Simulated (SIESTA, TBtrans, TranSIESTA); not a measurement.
## Transport through Pb(111) with the stacking steps - + + -

Which level of theory is enough for the transmission of Pb(111) with the stacking steps - + + -? The current runs along the third cell vector; the first and last atoms are layers of the leads.

Calculated with SIESTA 5.4.2, TranSIESTA 5.4.2 and TBtrans 5.4.2; PBE, numerical atomic orbitals (DZP), PseudoDojo norm-conserving files converted to PSML; other levels are named step by step, in the first sound run; inputs show where later runs differ.

Most raw output is cut from this account.

### Step 1. The starting structure

The cell holds 16 atoms: 16 Pb. Cell: a = 3.557 Å, b = 3.557 Å, c = 46.465 Å, α = 90.0°, β = 90.0°, γ = 60.0°. Regions: left electrode layer, 3 atoms (3 Pb); scattering region, 10 atoms (10 Pb); right electrode layer, 3 atoms (3 Pb). The structure's axis is c.

As a file:

```cif
data_structure
_symmetry_space_group_name_H-M 'P 1'
_symmetry_Int_Tables_number 1
_cell_length_a 3.5567
_cell_length_b 3.5567
_cell_length_c 46.4651
_cell_angle_alpha 90.000
_cell_angle_beta 90.000
_cell_angle_gamma 60.000
_cell_volume 509.05
loop_
_atom_site_label
_atom_site_type_symbol
_atom_site_fract_x
_atom_site_fract_y
_atom_site_fract_z
_atom_site_occupancy
Pb1 Pb 0.00000 0.00000 0.03125 1
Pb2 Pb 0.33333 0.33333 0.09375 1
Pb3 Pb 0.66667 0.66667 0.15625 1
Pb4 Pb 0.00000 0.00000 0.21875 1
Pb5 Pb 0.33333 0.33333 0.28125 1
Pb6 Pb 0.66667 0.66667 0.34375 1
Pb7 Pb 0.33333 0.33333 0.40625 1
Pb8 Pb 0.66667 0.66667 0.46875 1
Pb9 Pb 0.00000 0.00000 0.53125 1
Pb10 Pb 0.66667 0.66667 0.59375 1
Pb11 Pb 0.00000 0.00000 0.65625 1
Pb12 Pb 0.33333 0.33333 0.71875 1
Pb13 Pb 0.66667 0.66667 0.78125 1
Pb14 Pb 0.00000 0.00000 0.84375 1
Pb15 Pb 0.33333 0.33333 0.90625 1
Pb16 Pb 0.66667 0.66667 0.96875 1
```

### Step 2. Bulk run of the lead

The half-infinite leads enter through self-energies, which come from the Hamiltonian of one bulk principal layer. This run also gives the lead's Fermi level, to which the junction is matched.

File ELEC.fdf:

```
SystemLabel ELEC
NumberOfAtoms 3
NumberOfSpecies 1
%block ChemicalSpeciesLabel
  1 82 Pb
%endblock ChemicalSpeciesLabel
LatticeConstant 1.0 Ang
%block LatticeVectors
  3.556747 0.000000 0.000000
  1.778374 3.080233 0.000000
  0.000000 0.000000 8.712216
%endblock LatticeVectors
AtomicCoordinatesFormat Ang
%block AtomicCoordinatesAndAtomicSpecies
  0.000000 0.000000 1.452036 1
  1.778374 1.026744 4.356108 1
  3.556747 2.053489 7.260180 1
%endblock AtomicCoordinatesAndAtomicSpecies
XC.Functional GGA
XC.Authors PBE
PAO.BasisSize DZP
PAO.EnergyShift 0.01 Ry
PAO.SplitNorm 0.15
Mesh.Cutoff 250 Ry
ElectronicTemperature 300 K
Spin non-polarized
MaxSCFIterations 200
SCF.MustConverge true
SCF.DM.Tolerance 0.0001
SCF.H.Tolerance 0.001 eV
SCF.Mixer.Method Pulay
SCF.Mixer.Weight 0.05
SCF.Mixer.History 10
WriteMullikenPop 1
%block kgrid.MonkhorstPack
  8 0 0 0.0
  0 8 0 0.0
  0 0 12 0.0
%endblock kgrid.MonkhorstPack
Diag.ParallelOverK true
TS.HS.Save true
TS.DE.Save true
```

Started as:

```
> OMP_NUM_THREADS=1 mpirun -n 4 siesta ELEC.fdf > dzp.lead.out
```

Wall time 9 s (4 MPI ranks of Arm Neoverse N1, shared host); peak memory 0.66 GiB.

This step gave:

```yaml
free_energy: -5743.1928 eV
fermi_energy: -3.184 eV
orbitals: 54
largest_coupling_past_the_next_principal_layer: 0 eV
```

SIESTA lists orbital radii in bohr. The longest on the lead's atoms, 7.64 bohr, is 4.04 Å, so two such orbitals overlap up to 8.09 Å; the nearest atoms of layers two apart are 11.80 Å apart. The projectors of the pseudopotentials let the Hamiltonian reach a little farther than the overlap.

The open system couples each principal layer to its neighbours alone. The stored Hamiltonian has no element past the next layer.

### Step 3. Self-consistent junction, 0 V, case PBE, DZP

This step: PBE, numerical atomic orbitals (DZP), PseudoDojo norm-conserving files converted to PSML; open system by non-equilibrium Green functions (TranSIESTA 5.4.2).

Now the junction itself. A periodic cycle gives a start, then the density is found from Green functions with open boundaries, summed on a complex contour that starts below the deepest valence shell.

File DEV.fdf:

```
SystemLabel DEV
NumberOfAtoms 16
NumberOfSpecies 1
%block ChemicalSpeciesLabel
  1 82 Pb
%endblock ChemicalSpeciesLabel
LatticeConstant 1.0 Ang
%block LatticeVectors
  3.556747 0.000000 0.000000
  1.778374 3.080233 0.000000
  0.000000 0.000000 46.465150
%endblock LatticeVectors
AtomicCoordinatesFormat Ang
%block AtomicCoordinatesAndAtomicSpecies
  0.000000 0.000000 1.452036 1
  1.778374 1.026744 4.356108 1
  3.556747 2.053489 7.260180 1
  0.000000 0.000000 10.164251 1
  1.778374 1.026744 13.068323 1
  3.556747 2.053489 15.972395 1
  1.778374 1.026744 18.876467 1
  3.556747 2.053489 21.780539 1
  0.000000 0.000000 24.684611 1
  3.556747 2.053489 27.588683 1
  0.000000 0.000000 30.492754 1
  1.778374 1.026744 33.396826 1
  3.556747 2.053489 36.300898 1
  0.000000 0.000000 39.204970 1
  1.778374 1.026744 42.109042 1
  3.556747 2.053489 45.013114 1
%endblock AtomicCoordinatesAndAtomicSpecies
XC.Functional GGA
XC.Authors PBE
PAO.BasisSize DZP
PAO.EnergyShift 0.01 Ry
PAO.SplitNorm 0.15
Mesh.Cutoff 250 Ry
ElectronicTemperature 300 K
Spin non-polarized
MaxSCFIterations 200
SCF.MustConverge true
SCF.DM.Tolerance 0.002
SCF.H.Tolerance 0.03 eV
TS.SCF.DM.Tolerance 0.0001
TS.SCF.H.Tolerance 2.205e-04 Ry
SCF.Mixer.Method Pulay
SCF.Mixer.Weight 0.05
SCF.Mixer.History 10
WriteMullikenPop 1
%block kgrid.MonkhorstPack
  8 0 0 0.0
  0 8 0 0.0
  0 0 2 0.0
%endblock kgrid.MonkhorstPack
%block TS.Elecs
  Left
  Right
%endblock TS.Elecs
%block TS.Elec.Left
  HS ELEC.TSHS
  DM-init bulk
  chemical-potential Left
  semi-inf-direction -A3
  electrode-position 1
  bulk true
  Eta 0.0001 eV
  Out-of-core true
  tbt.Out-of-core false
%endblock TS.Elec.Left
%block TS.Elec.Right
  HS ELEC.TSHS
  DM-init bulk
  chemical-potential Right
  semi-inf-direction +A3
  electrode-position end -1
  bulk true
  Eta 0.0001 eV
  Out-of-core true
  tbt.Out-of-core false
%endblock TS.Elec.Right
%block TS.ChemPots
  Left
  Right
%endblock TS.ChemPots
%block TS.ChemPot.Left
  mu V/2
  contour.eq
    begin
      C-Left
      T-Left
    end
%endblock TS.ChemPot.Left
%block TS.Contour.C-Left
  part circle
  from -40.0 eV + V/2 to -10 kT + V/2
  points 25
  method g-legendre
%endblock TS.Contour.C-Left
%block TS.Contour.T-Left
  part tail
  from prev to inf
  points 10
  method g-fermi
%endblock TS.Contour.T-Left
%block TS.ChemPot.Right
  mu -V/2
  contour.eq
    begin
      C-Right
      T-Right
    end
%endblock TS.ChemPot.Right
%block TS.Contour.C-Right
  part circle
  from -40.0 eV - V/2 to -10 kT - V/2
  points 25
  method g-legendre
%endblock TS.Contour.C-Right
%block TS.Contour.T-Right
  part tail
  from prev to inf
  points 10
  method g-fermi
%endblock TS.Contour.T-Right
TS.Elecs.Neglect.Principal true
TS.Contours.Eq.Pole 2.5 eV
%block TS.Contours.nEq
  neq
%endblock TS.Contours.nEq
%block TS.Contour.nEq.neq
  part line
  from -|V|/2 - 5 kT to |V|/2 + 5 kT
  delta 0.02 eV
  method mid-rule
%endblock TS.Contour.nEq.neq
Diag.ParallelOverK true
SaveElectrostaticPotential true
DM.UseSaveDM true
SolutionMethod transiesta
TS.Voltage 0 eV
TS.SCF.dQ.Converge false
TS.Contours.nEq.Eta 0.005 eV
```

Started as:

```
> OMP_NUM_THREADS=1 mpirun -n 4 siesta DEV.fdf > dzp.scf0.out
```

Wall time 2.3 min (4 MPI ranks); peak memory 0.96 GiB.

Numbers from this step:

```yaml
orbitals: 288
excess_charge_of_the_open_region: 1.54e-4 e
```

The open region is not held to a fixed charge; it ends 1.5e-4 electron over neutrality, which is small.

### Step 4. T(E) at 0 V, case PBE, DZP

This step: PBE, numerical atomic orbitals (DZP), PseudoDojo norm-conserving files converted to PSML; open system by non-equilibrium Green functions (TBtrans 5.4.2).

With the Hamiltonian fixed, the transmission follows on an energy grid along the real axis; no further self-consistency is needed.

File TBT.fdf:

```
TS.Voltage 0 eV
%block TBT.k
  14 0 0 0.0
  0 14 0 0.0
  0 0 1 0.0
%endblock TBT.k
%block TBT.Contour.line
  from -1.02 eV to 1.02 eV
  delta 0.04 eV
  method mid-rule
%endblock TBT.Contour.line
TBT.T.Bulk true
TBT.DOS.Gf true
TBT.T.Eig 0
TBT.Elecs.Eta 0.0001 eV
%include DEV.fdf
```

Started as:

```
> OMP_NUM_THREADS=1 mpirun -n 4 tbtrans TBT.fdf > dzp.tbt0.out
```

The job ended after 47 s (4 MPI ranks; peak memory 0.18 GiB).

Numbers from this step:

* transmission at the Fermi level: 1.062
* open channels of the lead: 1.229
* conductance: 1.038 G₀
* conductance per area: 7.34e14 S/m²

One spin. The transmission by energy, zero at the Fermi level:

| energy (eV) | transmission |
| --- | --- |
| -1.000 | 0.926 |
| -0.920 | 0.935 |
| -0.800 | 0.956 |
| -0.720 | 0.946 |
| -0.600 | 1.00 |
| -0.520 | 1.04 |
| -0.440 | 1.04 |
| -0.320 | 0.999 |
| -0.240 | 1.00 |
| -0.200 | 1.02 |
| -0.160 | 1.00 |
| -0.040 | 0.995 |
| 0.000 | 1.06 |
| 0.040 | 1.06 |
| 0.160 | 1.02 |
| 0.240 | 1.02 |
| 0.320 | 1.03 |
| 0.440 | 1.01 |
| 0.520 | 1.04 |
| 0.600 | 0.976 |
| 0.720 | 0.911 |
| 0.800 | 0.983 |
| 0.920 | 1.09 |
| 1.000 | 1.13 |

At the mean Fermi level; k in fractions of b1, b2. Transmission by k, the first 40 of 100 rows:

```
      k1         k2    weight         t
 -0.4286  -4.38e-18    0.0102    0.9997
 -0.3571   3.06e-17    0.0102     1.755
 -0.2857  -3.45e-18    0.0102     1.927
 -0.2143  -2.19e-18    0.0102    0.9999
 -0.1429  -1.73e-18    0.0102    0.9999
-0.07143  -8.63e-19    0.0102    0.9999
       0          0  0.005102    0.9999
     0.5  -2.40e-18  0.005102  3.51e-10
 -0.4286    0.07143    0.0102    0.9149
 -0.3571    0.07143    0.0102      0.99
 -0.2857    0.07143    0.0102     1.941
 -0.2143    0.07143    0.0102     0.676
 -0.1429    0.07143    0.0102    0.9999
-0.07143    0.07143    0.0102    0.9999
       0    0.07143    0.0102    0.9999
 0.07143    0.07143    0.0102    0.9999
  0.1429    0.07143    0.0102    0.9999
  0.2143    0.07143    0.0102    0.9999
  0.2857    0.07143    0.0102    0.6761
  0.3571    0.07143    0.0102     1.941
  0.4286    0.07143    0.0102      0.99
     0.5    0.07143    0.0102    0.9149
 -0.4286     0.1429    0.0102   2.76e-9
 -0.3571     0.1429    0.0102    0.9879
 -0.2857     0.1429    0.0102    0.9828
 -0.2143     0.1429    0.0102      1.81
 -0.1429     0.1429    0.0102    0.9998
-0.07143     0.1429    0.0102    0.9999
       0     0.1429    0.0102    0.9999
 0.07143     0.1429    0.0102    0.9999
  0.1429     0.1429    0.0102    0.9999
  0.2143     0.1429    0.0102    0.9999
  0.2857     0.1429    0.0102    0.9998
  0.3571     0.1429    0.0102      1.81
  0.4286     0.1429    0.0102    0.9828
     0.5     0.1429    0.0102    0.9879
 -0.4286     0.2143    0.0102      1.25
 -0.3571     0.2143    0.0102      1.25
 -0.2857     0.2143    0.0102    0.9821
 -0.2143     0.2143    0.0102    0.8376
```

Mulliken DOS an atom, one spin over height of the atomic layer and energy from the Fermi level.

Values in states/eV, 22 rows by 10 columns, each cell a mean:
```
0.359 0.325 0.303 0.301 0.315 0.302 0.305 0.327 0.357 0.327
0.332 0.310 0.271 0.274 0.295 0.274 0.272 0.310 0.334 0.294
0.311 0.303 0.293 0.321 0.329 0.322 0.293 0.303 0.312 0.296
0.288 0.279 0.292 0.302 0.272 0.301 0.291 0.278 0.284 0.298
0.295 0.326 0.384 0.354 0.296 0.352 0.380 0.324 0.289 0.322
0.288 0.266 0.277 0.285 0.245 0.286 0.279 0.267 0.290 0.338
0.262 0.264 0.284 0.279 0.242 0.279 0.284 0.264 0.260 0.286
0.246 0.240 0.278 0.255 0.255 0.255 0.278 0.240 0.244 0.243
0.209 0.230 0.231 0.222 0.230 0.221 0.231 0.230 0.205 0.215
0.217 0.235 0.236 0.221 0.229 0.220 0.236 0.234 0.213 0.238
0.240 0.241 0.270 0.273 0.249 0.273 0.270 0.241 0.235 0.256
0.246 0.252 0.307 0.321 0.290 0.321 0.308 0.252 0.246 0.233
0.228 0.237 0.240 0.238 0.263 0.239 0.239 0.237 0.231 0.217
0.205 0.227 0.217 0.223 0.262 0.223 0.216 0.227 0.209 0.210
0.242 0.263 0.253 0.255 0.241 0.254 0.252 0.263 0.242 0.249
0.281 0.292 0.285 0.266 0.286 0.267 0.285 0.292 0.286 0.289
0.294 0.304 0.298 0.257 0.276 0.256 0.298 0.303 0.304 0.325
0.300 0.317 0.298 0.260 0.290 0.260 0.299 0.316 0.312 0.333
0.265 0.276 0.273 0.266 0.278 0.266 0.274 0.277 0.274 0.263
0.194 0.209 0.220 0.246 0.253 0.246 0.220 0.209 0.201 0.189
0.193 0.216 0.208 0.218 0.230 0.219 0.208 0.216 0.203 0.188
0.187 0.210 0.193 0.201 0.224 0.201 0.193 0.210 0.199 0.187
```
Columns: height of the atomic layer (Å) from 10.2 to 36.3; rows upwards: energy from the Fermi level (eV) from -1 to 1.

One spin. Table of open channels of the lead by energy, zero at the Fermi level:

energy (eV), open channels of the lead and a bar from the least value:
```
   -1.000       1.05 
   -0.960       1.05 
   -0.880       1.05 
   -0.840       1.05 
   -0.800       1.05 
   -0.720       1.14 ######
   -0.680       1.20 #########
   -0.640       1.23 ###########
   -0.560       1.29 ###############
   -0.520       1.29 ###############
   -0.440       1.26 #############
   -0.400       1.26 #############
   -0.360       1.26 #############
   -0.280       1.11 ####
   -0.240       1.17 #######
   -0.200       1.17 ########
   -0.120       1.23 ###########
   -0.080       1.23 ###########
   -0.040       1.23 ###########
    0.000       1.23 ###########
    0.040       1.29 ###############
    0.080       1.29 ###############
    0.120       1.26 #############
    0.200       1.26 #############
    0.240       1.26 #############
    0.280       1.26 #############
    0.360       1.35 ###################
    0.400       1.35 ###################
    0.440       1.38 #####################
    0.520       1.44 ########################
    0.560       1.44 ########################
    0.640       1.38 #####################
    0.680       1.32 #################
    0.720       1.32 #################
    0.800       1.41 ######################
    0.840       1.41 ######################
    0.880       1.47 ##########################
    0.960       1.54 ##############################
    1.000       1.54 ##############################
```

One spin; device region. Table of density of states, device by energy, zero at the Fermi level; read off at these points:

energy (eV), density of states, device (states/eV) and a bar from the least value:
```
   -1.000       1.91 
   -0.960       2.11 ###
   -0.880       2.15 ####
   -0.840       2.14 ####
   -0.800       2.15 ####
   -0.720       2.51 ##########
   -0.680       2.85 ###############
   -0.640       3.04 ##################
   -0.600       3.04 ##################
   -0.560       2.82 ###############
   -0.520       2.73 #############
   -0.480       3.16 ####################
   -0.440       2.68 ############
   -0.400       2.94 #################
   -0.360       2.83 ###############
   -0.280       2.16 ####
   -0.240       2.22 #####
   -0.200       2.25 #####
   -0.120       2.45 #########
   -0.080       2.79 ##############
   -0.040       2.73 #############
    0.000       2.85 ###############
    0.040       2.50 ##########
    0.080       2.42 ########
    0.120       2.31 ######
    0.200       2.23 #####
    0.240       2.22 #####
    0.280       2.23 #####
    0.360       2.72 #############
    0.400       2.66 ############
    0.440       2.74 #############
    0.520       2.76 ##############
    0.560       3.19 #####################
    0.600       3.77 ##############################
    0.640       2.81 ###############
    0.680       2.64 ############
    0.720       3.14 ####################
    0.800       3.20 #####################
    0.840       2.97 #################
    0.880       2.94 #################
    0.960       3.10 ###################
    1.000       3.41 ########################
```

The conductance is 1.04 G0. By hand: With G0 = 2e²/h = 77.48 µS, G = 1.04 × 77.48 µS = 80.4 µS, a resistance of 12.4 kΩ a cell. Per area that is a resistance of 0.00136 Ω µm², or 0.229 fΩ m² once the contact resistance of the lead's 1.248 channels (thermal mean) is taken off.

### Step 5. The junction at zero bias, case basis TZP, energy shift 0.002 Ry

This step: PBE, numerical atomic orbitals (TZP), PseudoDojo norm-conserving files converted to PSML; open system by non-equilibrium Green functions (TranSIESTA 5.4.2).

Changed here: basis TZP, energy shift 0.002 Ry. A smaller basis is cheaper as a rule and a larger one more complete; the conductance shows what that is worth. The electrode was run again at this level first.

Edit DEV.fdf of step 3 so:

```diff
@@ -33,4 +33,4 @@
 XC.Authors PBE
-PAO.BasisSize DZP
-PAO.EnergyShift 0.01 Ry
+PAO.BasisSize TZP
+PAO.EnergyShift 0.002 Ry
 PAO.SplitNorm 0.15
```

Started as:

```
> OMP_NUM_THREADS=1 mpirun -n 4 siesta DEV.fdf > long.scf0.out
```

Wall time 11 min (4 MPI ranks); peak memory 1.6 GiB.

The open region is not held to a fixed charge; it ends 3.0e-4 electron under neutrality, which is small.

### Step 6. Transmission at zero bias, case basis TZP, energy shift 0.002 Ry

This step: PBE, numerical atomic orbitals (TZP), PseudoDojo norm-conserving files converted to PSML; open system by non-equilibrium Green functions (TBtrans 5.4.2).

TBT.fdf is that of step 4.

Started as:

```
> OMP_NUM_THREADS=1 mpirun -n 4 tbtrans TBT.fdf > long.tbt0.out
```

Wall time 95 s (4 MPI ranks); peak memory 0.25 GiB.

One spin. Table of transmission by energy, zero at the Fermi level:

```csv
energy (eV),transmission
-1.000,0.921
-0.960,0.938
-0.880,0.935
-0.840,0.926
-0.800,0.954
-0.720,0.934
-0.680,0.951
-0.640,0.969
-0.560,1.03
-0.520,1.03
-0.440,1.03
-0.400,1.03
-0.360,1.02
-0.280,0.973
-0.240,0.981
-0.200,1.01
-0.120,0.984
-0.080,0.984
-0.040,0.985
0.000,1.04
0.040,1.06
0.080,1.03
0.120,1.03
0.200,1.01
0.240,1.01
0.280,1.02
0.360,1.03
0.400,1.02
0.440,1.01
0.520,1.03
0.560,0.978
0.640,0.939
0.680,0.906
0.720,0.913
0.800,0.986
0.840,0.996
0.880,1.07
0.960,1.11
1.000,1.08
```

The conductance is 1.02 G0, 1.3 % under that of the case PBE, DZP. Per area that is a resistance of 0.00138 Ω µm², or 0.244 fΩ m² once the contact resistance of the lead's 1.245 channels (thermal mean) is taken off.

### Step 7. Self-consistent junction, 0 V, case basis SZ

This step: PBE, numerical atomic orbitals (SZ), PseudoDojo norm-conserving files converted to PSML; open system by non-equilibrium Green functions (TranSIESTA 5.4.2).

Changed here: basis SZ. A smaller basis is cheaper as a rule and a larger one more complete; the conductance shows what that is worth. The electrode was run again at this level first.

Edit DEV.fdf of step 5 so:

```diff
@@ -33,4 +33,4 @@
 XC.Authors PBE
-PAO.BasisSize TZP
-PAO.EnergyShift 0.002 Ry
+PAO.BasisSize SZ
+PAO.EnergyShift 0.01 Ry
 PAO.SplitNorm 0.15
```

Started as:

```
> OMP_NUM_THREADS=1 mpirun -n 4 siesta DEV.fdf > sz.scf0.out
```

It took 28 s on 4 MPI ranks; peak memory 0.73 GiB.

The open region is not held to a fixed charge; it ends 2.4e-4 electron under neutrality, which is small.

### Step 8. Transmission at zero bias, case basis SZ

This step: PBE, numerical atomic orbitals (SZ), PseudoDojo norm-conserving files converted to PSML; open system by non-equilibrium Green functions (TBtrans 5.4.2).

TBT.fdf is that of step 6.

Started as:

```
> OMP_NUM_THREADS=1 mpirun -n 4 tbtrans TBT.fdf > sz.tbt0.out
```

The job ended after 9.6 s (4 MPI ranks; peak memory 0.19 GiB).

One spin. Transmission against energy, zero at the Fermi level:

energy (eV), transmission and a bar from the least value:
```
   -1.000       0.94 ####
   -0.960       0.95 ######
   -0.880       0.95 ######
   -0.840       0.96 ########
   -0.800       1.00 #############
   -0.720       1.00 ##############
   -0.680       1.05 #####################
   -0.640       1.11 ##############################
   -0.560       1.06 #######################
   -0.520       1.07 ########################
   -0.440       1.05 #####################
   -0.400       1.03 ##################
   -0.360       1.01 ###############
   -0.280       1.03 ##################
   -0.240       1.03 ##################
   -0.200       1.02 ################
   -0.120       1.01 ###############
   -0.080       0.99 ############
   -0.040       1.03 ##################
    0.000       1.10 ############################
    0.040       1.09 ###########################
    0.080       1.08 #########################
    0.120       1.03 ###################
    0.200       1.02 #################
    0.240       1.02 #################
    0.280       1.02 #################
    0.360       1.00 #############
    0.400       1.01 ###############
    0.440       1.01 ###############
    0.520       1.03 ###################
    0.560       1.03 ##################
    0.640       0.98 ##########
    0.680       0.96 #######
    0.720       0.91 
    0.800       0.93 ###
    0.840       0.92 #
    0.880       0.95 ######
    0.960       0.98 ###########
    1.000       1.04 ####################
```

The conductance is 1.07 G0, 2.6 % over that of the case PBE, DZP. Per area that is a resistance of 0.00133 Ω µm², or 0.214 fΩ m² once the contact resistance of the lead's 1.270 channels (thermal mean) is taken off.

(Continued in part 2 of 2.)

[Logs are printed without paths, hosts, clocks, repeated set-up lines and the standing remarks that a program may print on its own settings, such as how far it seeks lower states.]

[Hosts, paths, dates, database ids (printed as entryN), source tags and the programs' standing remarks are cut or masked in the printed files.]
